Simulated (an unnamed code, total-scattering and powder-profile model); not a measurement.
# One structure, several PDFs: CuNiS2

Space group P-42m (no. 111), a = 5.0581 Å, c = 5.0291 Å.

| site | atom | x | y | z |
| --- | --- | --- | --- | --- |
| 1c | Cu | 0 | 0 | 1/2 |
| 1a | Cu | 0 | 0 | 0 |
| 2e | Ni | 0 | 1/2 | 0 |
| 4n | S | 0.2662 | 0.7338 | 0.2491 |

The structure is made up (other elements in a known structure type) and was relaxed with DFT (PBEsol) in that symmetry; it need not be stable.

G(r) = 4πr[ρ(r) − ρ₀] is calculated in real space: each pair gives a Gaussian of variance (Ui + Uj)(1 − δ₂/r² + Qbroad²r²) and weight bi bj/⟨b⟩², damped by exp(−(Qdamp r)²/2) and cut at Qmax. Base settings: neutron weights, Uiso Cu 0.0102, Ni 0.0095, S 0.013 Å², Qmax 25 Å⁻¹, Qdamp 0.017 Å⁻¹, Qbroad 0.02 Å⁻¹, δ₂ 2 Å², r up to 20.0 Å.

Maxima of clear prominence from the shortest distance on (24 at most), r in Å (G in Å⁻²): 2.23 (2.6), 3.57 (4.5), 4.17 (2.0), 5.05 (0.6), 5.60 (4.6), 6.19 (3.5), 7.53 (5.2), 8.00 (0.5), 9.07 (1.8), 9.49 (5.8), 10.41 (1.2), 11.46 (4.7), 12.86 (5.0), 13.67 (2.7), 14.51 (3.5), 15.57 (2.2), 16.22 (2.7), 16.89 (3.7), 17.80 (2.9), 18.49 (4.1), 18.91 (3.2), 19.85 (4.4).

Change: Uiso to Cu 0.0204, Ni 0.019, S 0.026.

Maxima: 2.36 (2.2), 3.57 (2.5), 4.16 (0.7), 5.58 (2.7), 6.21 (1.8), 7.50 (3.3), 9.46 (3.9), 10.56 (0.7), 11.45 (3.2), 12.78 (3.4), 13.70 (1.0), 14.55 (2.1), 15.52 (0.9), 16.23 (1.7), 16.86 (2.0), 17.83 (1.1), 18.54 (3.0), 19.88 (1.7). Against the base, the maximum nearest 2.23 Å goes from 2.6 to 2.2 Å⁻² (shells may merge or split there), the r.m.s. of G beyond 14.0 Å goes from 3.08 to 2.11 and the largest change of G is -2.7 Å⁻², at 19.9 Å. Widths go as √(Ui + Uj), so peaks sink and close shells merge.

Change: Uiso to Cu 0.0408, Ni 0.038, S 0.052.

Maxima: 2.35 (1.7), 3.61 (1.3), 5.59 (1.5), 7.48 (2.2), 9.39 (2.6), 10.60 (0.2), 11.44 (1.8), 12.71 (2.2), 13.73 (-0.5), 14.59 (0.7), 16.30 (1.1), 18.58 (2.3). Against the base, the maximum nearest 2.23 Å goes from 2.6 to 1.7 Å⁻² (shells may merge or split there), the r.m.s. of G beyond 14.0 Å goes from 3.08 to 1.38 and the largest change of G is +4.8 Å⁻², at 19.4 Å. Widths go as √(Ui + Uj), so peaks sink and close shells merge.

Measured cost of a run of the study that this comes from (unnamed code, cell relaxation, PBEsol, spin-polarised, CuNiS2, 8 atoms, k-mesh 5×5×5, cutoff 420 eV): 71 s on 4 threads of Arm Neoverse V2, shared host.

[A formula made up here can match a known compound.]
